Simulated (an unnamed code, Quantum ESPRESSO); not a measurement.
# Work function of W(110), 5 layers, one monolayer of Br on hollow sites, part 3 of 6

Wanted: work functions and the surface dipole of W(110), 5 layers, one monolayer of Br on hollow sites at several levels, with their cost.

Quantum ESPRESSO 7.5; plane-wave DFT, PBE, GBRV ultrasoft pseudopotentials; geometry and cross-check by the unnamed code with PAW datasets.

So far. Step 4 (Electrostatic potential): The vacuum is flat to 0.4 meV/Å, so its level is well defined. Inside the slab the curve depends on the local part of the pseudopotentials; only the vacuum level has a meaning of its own. Step 5 (Macroscopic average): Where the running mean is not flat inside, average.x's window, rounded to the grid, doesn't match the spacings there.

### 6. Valence density

The density shows how far the electrons spill into the vacuum.

File rho.in:

```
&inputpp
  prefix = 'scf'
  outdir = './out'
  filplot = 'rho.dat'
  plot_num = 0
/
```

Command:

```sh
$ OMP_NUM_THREADS=1 mpirun -n 4 pp.x -in rho.in > rho.out
```

Output:

```text
[banner, memory and clock lines left out]
Program POST-PROC v.7.5 starts

          URL

     ./out/scf.save/

     IMPORTANT: XC functional enforced from input :
     Exchange-correlation= PBE
                           (   1   4   3   4   0   0   0)
     Any further DFT definition will be discarded
     Please, verify this is what you really want

     negative rho (up, down):  3.303E-01 0.000E+00

     Adding external electric field

     Computed dipole along edir(3) :
        Dipole                0.0690 Ry au,          0.1755 Debye
        Dipole field          0.0007 Ry au,

        Potential amp.       -0.0661 Ry
        Total length         50.6831 bohr

     Calling punch_plot, plot_num =   0
     Writing data to file  rho.dat
     Message from routine chdens:
     namelist plot not found or invalid, exiting
```

Numbers from this step:

```
electrons by integration : 77.00 e
```

The valence density, planar mean oscillates, so the rows of the table below give means over windows of 1 Å about each position, cut where the curve ends. Its maxima inside the range that stand out by 2 % of the span (Å: e/Å³): 8.1: 1.41, 8.5: 1.43, 10.4: 1.41, 10.7: 1.41, 12.6: 1.42, 12.9: 1.41, 14.8: 1.41, 15.2: 1.42, 17.1: 1.42, 17.5: 1.43, 19.9: 0.612. Its minima: 8.3: 1.38, 9.4: 0.352, 10.5: 1.38, 11.6: 0.350, 12.8: 1.37, 13.9: 0.338, 15.0: 1.37, 16.2: 0.353, 17.2: 1.39, 18.5: 0.174.

Mean over planes. Valence density, planar mean against z; means over each step:

z (Å), valence density, planar mean (e/Å³) and a bar:
```
        4       0.00 
        5       0.00 
        6       0.01 
        7       0.13 ###
        8       1.13 ##########################
        9       0.74 #################
       10       0.91 #####################
       11       0.98 #######################
       12       0.67 ###############
       13       1.21 ############################
       14       0.46 ###########
       15       1.31 ##############################
       16       0.51 ############
       17       1.19 ###########################
       18       0.62 ##############
       19       0.32 #######
       20       0.54 ############
       21       0.16 ####
       22       0.01 
       23       0.00 
       24       0.00
```

Valence density in the ca plane at fractional y = 0.000, with atoms of W and Br within 0.2 Å of it. It is the smooth field of the valence electrons, not physical close to the nuclei.

Values in e/Å³, 5 rows by 16 columns, each cell a mean:
```
0.3 1.6 3.9 0.6 0.3 0.4 3.3 2.5 0.6 0.9 0.6 0.0 0.0 0.0 0.0 0.0
0.3 0.5 1.1 0.3 0.4 0.3 0.9 0.6 0.3 0.7 0.2 0.0 0.0 0.0 0.0 0.0
0.4 0.3 0.4 0.3 0.4 0.3 0.4 0.3 0.2 0.4 0.1 0.0 0.0 0.0 0.0 0.0
0.3 0.8 2.3 0.4 0.3 0.3 1.9 1.3 0.4 0.9 0.4 0.0 0.0 0.0 0.0 0.0
0.3 2.2 2.8 0.8 0.3 0.4 2.7 2.7 0.7 1.3 0.6 0.0 0.0 0.0 0.0 0.0
```
Columns run along c (16.0 Å, from fractional 0.38 to 0.95 of the cell), rows up along a (2.7 Å). Atoms in or near the plane, at fractional coordinates: W at (0.46, 0.00), W at (0.62, 0.00), Br at (0.71, 0.00).

The density integrates to 77.000 electrons, as the 77 of the input ask.

### 7. Projections on atomic orbitals

Projections on atomic orbitals tell which layers and orbitals hold the states near the zero of energy.

File pdos.in:

```
&projwfc
  prefix = 'scf'
  outdir = './out'
  filpdos = 'pdos'
  Emin = -0.141
  Emax = 11.859
  DeltaE = 0.1
  ngauss = 0
  degauss = 0.01
/
```

Command:

```sh
$ OMP_NUM_THREADS=1 mpirun -n 4 projwfc.x -in pdos.in > pdos.out
```

Output:

```text
[banner, memory and clock lines left out]
Program PROJWFC v.7.5 starts

          URL

     ./out/scf.save/

     IMPORTANT: XC functional enforced from input :
     Exchange-correlation= PBE
                           (   1   4   3   4   0   0   0)
     Any further DFT definition will be discarded
     Please, verify this is what you really want

     negative rho (up, down):  3.303E-01 0.000E+00

     Adding external electric field

     Computed dipole along edir(3) :
        Dipole                0.0690 Ry au,          0.1755 Debye
        Dipole field          0.0007 Ry au,

        Potential amp.       -0.0661 Ry
        Total length         50.6831 bohr

     Gaussian broadening (read from input): ngauss,degauss=   0    0.010000

     Calling projwave ....
     one sub-group per band group will be used

     linear algebra parallelized on   4 procs

  Problem Sizes
  natomwfc =           69
  nx       =           35
  nbnd     =           47
  nkstot   =           52
  npwx     =         1482
  nkb      =          148

     Atomic states used for projection
     (read from pseudopotential files):

     state #   1: atom   1 (W  ), wfc  1 (l=0 m= 1)
     state #   2: atom   1 (W  ), wfc  2 (l=1 m= 1)
     state #   3: atom   1 (W  ), wfc  2 (l=1 m= 2)
     state #   4: atom   1 (W  ), wfc  2 (l=1 m= 3)
     state #   5: atom   1 (W  ), wfc  3 (l=2 m= 1)
     state #   6: atom   1 (W  ), wfc  3 (l=2 m= 2)
     state #   7: atom   1 (W  ), wfc  3 (l=2 m= 3)
     state #   8: atom   1 (W  ), wfc  3 (l=2 m= 4)
     state #   9: atom   1 (W  ), wfc  3 (l=2 m= 5)
     state #  10: atom   1 (W  ), wfc  4 (l=0 m= 1)
     state #  11: atom   1 (W  ), wfc  5 (l=1 m= 1)
     state #  12: atom   1 (W  ), wfc  5 (l=1 m= 2)
     state #  13: atom   1 (W  ), wfc  5 (l=1 m= 3)
     state #  14: atom   2 (W  ), wfc  1 (l=0 m= 1)
     state #  15: atom   2 (W  ), wfc  2 (l=1 m= 1)
     state #  16: atom   2 (W  ), wfc  2 (l=1 m= 2)
     state #  17: atom   2 (W  ), wfc  2 (l=1 m= 3)
     state #  18: atom   2 (W  ), wfc  3 (l=2 m= 1)
     state #  19: atom   2 (W  ), wfc  3 (l=2 m= 2)
     state #  20: atom   2 (W  ), wfc  3 (l=2 m= 3)
     state #  21: atom   2 (W  ), wfc  3 (l=2 m= 4)
     state #  22: atom   2 (W  ), wfc  3 (l=2 m= 5)
     state #  23: atom   2 (W  ), wfc  4 (l=0 m= 1)
     state #  24: atom   2 (W  ), wfc  5 (l=1 m= 1)
     state #  25: atom   2 (W  ), wfc  5 (l=1 m= 2)
     state #  26: atom   2 (W  ), wfc  5 (l=1 m= 3)
     state #  27: atom   3 (W  ), wfc  1 (l=0 m= 1)
     state #  28: atom   3 (W  ), wfc  2 (l=1 m= 1)
     state #  29: atom   3 (W  ), wfc  2 (l=1 m= 2)
     state #  30: atom   3 (W  ), wfc  2 (l=1 m= 3)
     state #  31: atom   3 (W  ), wfc  3 (l=2 m= 1)
     state #  32: atom   3 (W  ), wfc  3 (l=2 m= 2)
     state #  33: atom   3 (W  ), wfc  3 (l=2 m= 3)
     state #  34: atom   3 (W  ), wfc  3 (l=2 m= 4)
     state #  35: atom   3 (W  ), wfc  3 (l=2 m= 5)
     state #  36: atom   3 (W  ), wfc  4 (l=0 m= 1)
     state #  37: atom   3 (W  ), wfc  5 (l=1 m= 1)
     state #  38: atom   3 (W  ), wfc  5 (l=1 m= 2)
     state #  39: atom   3 (W  ), wfc  5 (l=1 m= 3)
     state #  40: atom   4 (W  ), wfc  1 (l=0 m= 1)
     state #  41: atom   4 (W  ), wfc  2 (l=1 m= 1)
     state #  42: atom   4 (W  ), wfc  2 (l=1 m= 2)
     state #  43: atom   4 (W  ), wfc  2 (l=1 m= 3)
     state #  44: atom   4 (W  ), wfc  3 (l=2 m= 1)
     state #  45: atom   4 (W  ), wfc  3 (l=2 m= 2)
     state #  46: atom   4 (W  ), wfc  3 (l=2 m= 3)
     state #  47: atom   4 (W  ), wfc  3 (l=2 m= 4)
     state #  48: atom   4 (W  ), wfc  3 (l=2 m= 5)
     state #  49: atom   4 (W  ), wfc  4 (l=0 m= 1)
     state #  50: atom   4 (W  ), wfc  5 (l=1 m= 1)
     state #  51: atom   4 (W  ), wfc  5 (l=1 m= 2)
     state #  52: atom   4 (W  ), wfc  5 (l=1 m= 3)
     state #  53: atom   5 (W  ), wfc  1 (l=0 m= 1)
     state #  54: atom   5 (W  ), wfc  2 (l=1 m= 1)
     state #  55: atom   5 (W  ), wfc  2 (l=1 m= 2)
     state #  56: atom   5 (W  ), wfc  2 (l=1 m= 3)
     state #  57: atom   5 (W  ), wfc  3 (l=2 m= 1)
     state #  58: atom   5 (W  ), wfc  3 (l=2 m= 2)
     state #  59: atom   5 (W  ), wfc  3 (l=2 m= 3)
     state #  60: atom   5 (W  ), wfc  3 (l=2 m= 4)
     state #  61: atom   5 (W  ), wfc  3 (l=2 m= 5)
     state #  62: atom   5 (W  ), wfc  4 (l=0 m= 1)
     state #  63: atom   5 (W  ), wfc  5 (l=1 m= 1)
     state #  64: atom   5 (W  ), wfc  5 (l=1 m= 2)
     state #  65: atom   5 (W  ), wfc  5 (l=1 m= 3)
     state #  66: atom   6 (Br ), wfc  1 (l=0 m= 1)
     state #  67: atom   6 (Br ), wfc  2 (l=1 m= 1)
     state #  68: atom   6 (Br ), wfc  2 (l=1 m= 2)
     state #  69: atom   6 (Br ), wfc  2 (l=1 m= 3)

[... projections of each state ...]
Lowdin Charges:

     Atom #   1: total charge =  13.9802, s =  2.4056,
     Atom #   1: total charge =  13.9802, p =  6.9455, pz=  2.2542, px=  2.3485, py=  2.3428,
     Atom #   1: total charge =  13.9802, d =  4.6291, dz2=  0.8421, dxz=  0.8159, dyz=  1.0028, dx2-y2=  0.8492, dxy=  1.1191,
     Atom #   2: total charge =  13.9899, s =  2.3001,
     Atom #   2: total charge =  13.9899, p =  7.0402, pz=  2.3571, px=  2.3348, py=  2.3483,
     Atom #   2: total charge =  13.9899, d =  4.6496, dz2=  0.9885, dxz=  0.7499, dyz=  1.0562, dx2-y2=  0.8110, dxy=  1.0441,
     Atom #   3: total charge =  13.9930, s =  2.2978,
     Atom #   3: total charge =  13.9930, p =  7.0295, pz=  2.3486, px=  2.3396, py=  2.3413,
     Atom #   3: total charge =  13.9930, d =  4.6657, dz2=  0.9731, dxz=  0.7500, dyz=  1.0790, dx2-y2=  0.8287, dxy=  1.0348,
     Atom #   4: total charge =  14.0055, s =  2.3003,
     Atom #   4: total charge =  14.0055, p =  7.0507, pz=  2.3542, px=  2.3396, py=  2.3569,
     Atom #   4: total charge =  14.0055, d =  4.6545, dz2=  0.9897, dxz=  0.7354, dyz=  1.0697, dx2-y2=  0.8288, dxy=  1.0308,
     Atom #   5: total charge =  14.1487, s =  2.3598,
     Atom #   5: total charge =  14.1487, p =  7.0617, pz=  2.3482, px=  2.3549, py=  2.3586,
     Atom #   5: total charge =  14.1487, d =  4.7272, dz2=  0.9338, dxz=  0.7985, dyz=  1.0196, dx2-y2=  0.8582, dxy=  1.1171,
     Atom #   6: total charge =   6.7734, s =  1.8451,
     Atom #   6: total charge =   6.7734, p =  4.9283, pz=  1.6628, px=  1.5468, py=  1.7187,
     Atom #   6: total charge =   6.7734, d =  0.0000, dz2=  0.0000, dxz=  0.0000, dyz=  0.0000, dx2-y2=  0.0000, dxy=  0.0000,
     Spilling Parameter:   0.0014
```

Read from the output:

| Property | Result |
| --- | --- |
| spilling of the projection | 0.0014 |

Projected DOS an atom over height of the atomic layer and energy from the Fermi level. Columns are the atomic layers from the bottom up.

Ten even steps from '_' (0.04 states/eV) to '@' (1.71 states/eV), each cell a mean:
```
**++++++==__
++======--..
**==++--==--
##::::::++--
**......++::
==....::##--
@@----==**::
@@**##**##..
**++####++..
########**::
##@@%%@@**--
==%%%%**====
..::::----==
++**==++++==
--++==++====
::**++++--==
..====--::==
..----::..==
__......__::
____..____==
__________==
__________..
```
Columns: height of the atomic layer (Å) from 8.3 to 19.9 (not evenly spaced); rows upwards: energy from the Fermi level (eV) from -8.00 to 1.50.

The atomic orbitals miss 0.1 % of the occupied states; for empty states the projections can miss much more.

### 8. SCF with pw.x: open boundaries by the effective screening medium

Open boundaries by another road: assume_isolated = 'esm' with bc1, the slab centred on z = 0.

File esm.in:

```
&control
  prefix = 'esm'
  outdir = './out'
  pseudo_dir = './pseudo'
  calculation = 'scf'
  tprnfor = .true.
/
&system
  ibrav = 0
  nat = 6
  ntyp = 2
  ecutwfc = 40
  ecutrho = 200
  occupations = 'smearing'
  smearing = 'mv'
  degauss = 0.02
  assume_isolated = 'esm'
  esm_bc = 'bc1'
/
&electrons
  conv_thr = 1e-07
  mixing_beta = 0.4
  electron_maxstep = 120
  mixing_mode = 'local-TF'
/
ATOMIC_SPECIES
  W   183.8400  w_pbe_v1.2.uspp.F.UPF
  Br  79.9040  br_pbe_v1.4.uspp.F.UPF
CELL_PARAMETERS angstrom
  2.23445742850000 -1.58000000000000 0.00000000000000
  2.23445742850000 1.58000000000000 0.00000000000000
  0.00000000000000 0.00000000000000 27.93782971420000
ATOMIC_POSITIONS crystal
  W   0.000000000000 0.000000000000 -0.207171790374
  W   0.500000000000 0.500000000000 -0.127192155174
  W   0.000000000000 0.000000000000 -0.047212519974
  W   0.499960624368 0.499960624368 0.033850824564
  W   -0.000006592212 -0.000006592212 0.113536906383
  Br  -0.000079499866 -0.000079499866 0.207171790374
K_POINTS automatic
  10 10 1 0 0 0
```

Command:

```sh
$ OMP_NUM_THREADS=1 mpirun -n 4 pw.x -nk 4 -in esm.in > esm.out
```

Output:

```text
[banner, memory and clock lines left out]
Program PWSCF v.7.5 starts
[citation notice left out]

[...]
Message from routine setup:
[...]
bravais-lattice index     =            0
     lattice parameter (alat)  =       5.1715  a.u.
     unit-cell volume          =    1331.2157 (a.u.)^3
     number of atoms/cell      =            6
     number of atomic types    =            2
     number of electrons       =        77.00
     number of Kohn-Sham states=           47
     kinetic-energy cutoff     =      40.0000  Ry
     charge density cutoff     =     200.0000  Ry
     scf convergence threshold =      1.0E-07
     mixing beta               =       0.4000
     number of iterations used =            8  local-TF  mixing
     Exchange-correlation=  SLA  PW   PBX  PBC
                           (   1   4   3   4   0   0   0)

     Effective Screening Medium Method
     Boundary Conditions: Vacuum-Slab-Vacuum
     total charge in unit cell        =   0.0000
     grid points for fit at edges     =        4

[...]
PseudoPot. # 1 for W  read from file:
     ./pseudo/w_pbe_v1.2.uspp.F.UPF
     Pseudo is Ultrasoft + core correction, Zval = 14.0
     Generated by new atomic code, or converted to UPF format
     Using radial grid of  923 points,  8 beta functions with:
                l(1) =   0
                l(2) =   0
                l(3) =   0
                l(4) =   1
                l(5) =   1
                l(6) =   2
                l(7) =   2
                l(8) =   3
     Q(r) pseudized with  6 coefficients,  rinner =    1.350   1.350   1.350
                                                       1.350   1.350   1.350
                                                       1.350

     PseudoPot. # 2 for Br read from file:
     ./pseudo/br_pbe_v1.4.uspp.F.UPF
     Pseudo is Ultrasoft + core correction, Zval =  7.0
     Generated by new atomic code, or converted to UPF format
     Using radial grid of  879 points,  6 beta functions with:
                l(1) =   0
                l(2) =   0
                l(3) =   1
                l(4) =   1
                l(5) =   2
                l(6) =   2
     Q(r) pseudized with  8 coefficients,  rinner =    1.100   1.100   1.100
                                                       1.100   1.100

     atomic species   valence    mass     pseudopotential
     W                14.00   183.84000     W ( 1.00)
     Br                7.00    79.90400     Br( 1.00)

      2 Sym. Ops. (no inversion) found

[...]
number of k points=    31  Marzari-Vanderbilt smearing, width (Ry)=  0.0200
[...]
Dense  grid:    63671 G-vectors     FFT dimensions: (  24,  24, 240)

     Smooth grid:    45477 G-vectors     FFT dimensions: (  24,  24, 216)

     Initial potential from superposition of free atoms

     starting charge      76.4983, renormalised to      77.0000

     negative rho (up, down):  3.187E-01 0.000E+00
     Starting wfcs are   69 randomized atomic wfcs

     Self-consistent Calculation

     iteration #  1     ecut=    40.00 Ry     beta= 0.40
     Davidson diagonalization with overlap
     ethr =  1.00E-02,  avg # of iterations =  1.5

     negative rho (up, down):  3.291E-01 0.000E+00

     total energy              =    -841.64194492 Ry
     estimated scf accuracy    <     174.70081927 Ry

     iteration #  2     ecut=    40.00 Ry     beta= 0.40
[...]
negative rho (up, down):  3.348E-01 0.000E+00

[...]
total energy              =    -841.87217923 Ry
     estimated scf accuracy    <      25.36695442 Ry

     iteration #  3     ecut=    40.00 Ry     beta= 0.40
[...]
negative rho (up, down):  3.328E-01 0.000E+00

[...]
total energy              =    -842.30163689 Ry
     estimated scf accuracy    <      11.96320146 Ry

     iteration #  4     ecut=    40.00 Ry     beta= 0.40
[...]
negative rho (up, down):  3.535E-01 0.000E+00

[...]
total energy              =    -839.50063645 Ry
     estimated scf accuracy    <      14.33999155 Ry

     iteration #  5     ecut=    40.00 Ry     beta= 0.40
[...]
c_bands:  3 eigenvalues not converged
     c_bands:  1 eigenvalues not converged
     c_bands:  4 eigenvalues not converged
     c_bands:  1 eigenvalues not converged
[...]
negative rho (up, down):  3.412E-01 0.000E+00

[...]
total energy              =    -842.46722428 Ry
     estimated scf accuracy    <     167.74215204 Ry

     iteration #  6     ecut=    40.00 Ry     beta= 0.40
[...]
negative rho (up, down):  3.419E-01 0.000E+00

[...]
total energy              =    -843.32267995 Ry
     estimated scf accuracy    <      27.20364191 Ry

[...]
iteration # 64     ecut=    40.00 Ry     beta= 0.40
[...]
negative rho (up, down):  3.310E-01 0.000E+00

[...]
total energy              =    -842.33014556 Ry
     estimated scf accuracy    <       0.00000045 Ry

     iteration # 65     ecut=    40.00 Ry     beta= 0.40
[...]
c_bands:  1 eigenvalues not converged
[...]
negative rho (up, down):  3.310E-01 0.000E+00

[...]
total energy              =    -842.33013120 Ry
     estimated scf accuracy    <       0.00000067 Ry

     iteration # 66     ecut=    40.00 Ry     beta= 0.40
[...]
negative rho (up, down):  3.310E-01 0.000E+00

[...]
total energy              =    -842.33012250 Ry
     estimated scf accuracy    <       0.00000049 Ry

     iteration # 67     ecut=    40.00 Ry     beta= 0.40
[...]
negative rho (up, down):  3.310E-01 0.000E+00

[...]
End of self-consistent calculation

          k = 0.0000 0.0000 0.0000 (  5641 PWs)   bands (ev):

   -78.7610 -78.6973 -78.6352 -78.5124 -78.4328 -43.4927 -43.2313 -42.9107
   -42.6953 -42.5734 -42.5472 -42.4073 -42.3810 -42.3700 -42.3531 -42.3049
   -42.2138 -42.1343 -42.0459 -42.0065 -22.7151 -13.8287 -12.8405 -11.7313
   -10.9540 -10.6857 -10.1747  -7.9762  -7.4886  -6.8272  -6.2047  -6.1732
    -5.9825  -5.9054  -5.7847  -5.3547  -5.3283  -4.4590  -4.2195  -3.9252
    -3.0923  -2.8780  -2.7376  -2.6407  -2.5486  -2.2546  -2.1891

          k = 0.0612 0.0866 0.0000 (  5671 PWs)   bands (ev):

   -78.7524 -78.6910 -78.6295 -78.5066 -78.4269 -43.4608 -43.2221 -42.9411
   -42.7237 -42.6413 -42.5601 -42.4365 -42.4193 -42.4011 -42.3849 -42.3457
   -42.2568 -42.1825 -42.0881 -42.0460 -22.5510 -13.4802 -12.5258 -11.4577
   -10.6526 -10.3322  -9.9124  -7.8996  -7.4391  -6.7996  -6.4811  -6.3318
    -6.1691  -6.0048  -5.8096  -5.6174  -5.3054  -4.8328  -4.7259  -3.9552
    -3.5151  -3.1267  -2.9932  -2.8413  -2.5607  -2.4564  -2.1281

[...]
the Fermi energy is    -4.4707 ev

!    total energy              =    -842.33013129 Ry
     estimated scf accuracy    <       0.00000004 Ry
     smearing contrib. (-TS)   =      -0.00094683 Ry
     internal energy E=F+TS    =    -842.32918446 Ry

     The total energy is F=E-TS. E is the sum of the following terms:
     one-electron contribution =   23547.48842007 Ry
     hartree contribution      =  -11800.13696102 Ry
     xc contribution           =    -232.30249303 Ry
     ewald contribution        =  -12357.37815048 Ry

     convergence has been achieved in  67 iterations

     negative rho (up, down):  3.310E-01 0.000E+00

     Forces acting on atoms (cartesian axes, Ry/au):

     atom    1 type  1   force =     0.00000089    0.00000000    0.01294665
     atom    2 type  1   force =     0.00000053   -0.00000000   -0.02537971
     atom    3 type  1   force =    -0.00002453    0.00000000    0.01215285
     atom    4 type  1   force =     0.00004448    0.00000000   -0.00103967
     atom    5 type  1   force =    -0.00002983    0.00000000   -0.00019203
     atom    6 type  2   force =     0.00000845    0.00000000    0.00105617

     Total force =     0.031011     Total SCF correction =     0.000950

[...]
```

Numbers from this step:

- free energy: -11460.4853 eV
- Fermi energy: -4.471 eV
- vacuum line at the lower end of the cell, over the Fermi level: 4.936 eV
- vacuum line at the upper end of the cell, over the Fermi level: 4.005 eV

The potential energy, planar mean oscillates, so the rows of the table below give means over windows of 2.22 Å about each position, cut where the curve ends. Its maxima inside the range that stand out by 2 % of the span (Å: eV): -4.7: -2.81, -2.4: -2.99, -0.2: -2.72, 2.1: -2.92, 4.5: 0.991, 5.8: 9.34. Its minima: -5.8: -15.3, -3.6: -15.8, -1.3: -15.8, 0.9: -15.8, 3.1: -15.2, 5.2: -6.01, 6.4: -5.42.

Electrostatic potential energy of an electron; zero at the Fermi level. The potential energy, planar mean by z; means over each step:

z (Å), potential energy, planar mean (eV) and a bar from the least value:
```
   -12.86        4.9 ##############################
   -10.64        4.9 ##############################
    -8.42        4.6 #############################
    -6.20       -8.1 ####
    -3.98       -9.8 
    -1.76       -9.8 
     0.46       -9.6 
     2.68       -9.5 #
     4.90       -0.1 ####################
     7.12        1.5 #######################
     9.34        4.0 ############################
    11.56        4.0 ############################
    13.78        4.0 ############################
```

The vacuum levels are read from the outermost 0.7 Å of the cell on either side.

The run needed 67 iterations to bring the estimated error under 1e-07 Ry; the largest force on any atom, held or free, is 0.65 eV/Å.

The upper level is 4.005 eV against 4.005 eV from the periodic run.

(Part 3 of 6 ends here.)

[Logs are printed without paths, hosts, clocks, repeated set-up lines and the standing remarks that a program may print on its own settings, such as how far it seeks lower states.]

[Hosts, paths, dates, database ids (printed as entryN), source tags and the programs' standing remarks are cut or masked in the printed files.]

[Maps of the electrostatic potential energy from the unnamed code leave out the sawtooth potential of an applied field or a dipole correction, so their vacuum need not be flat; planar profiles and work functions include it.]
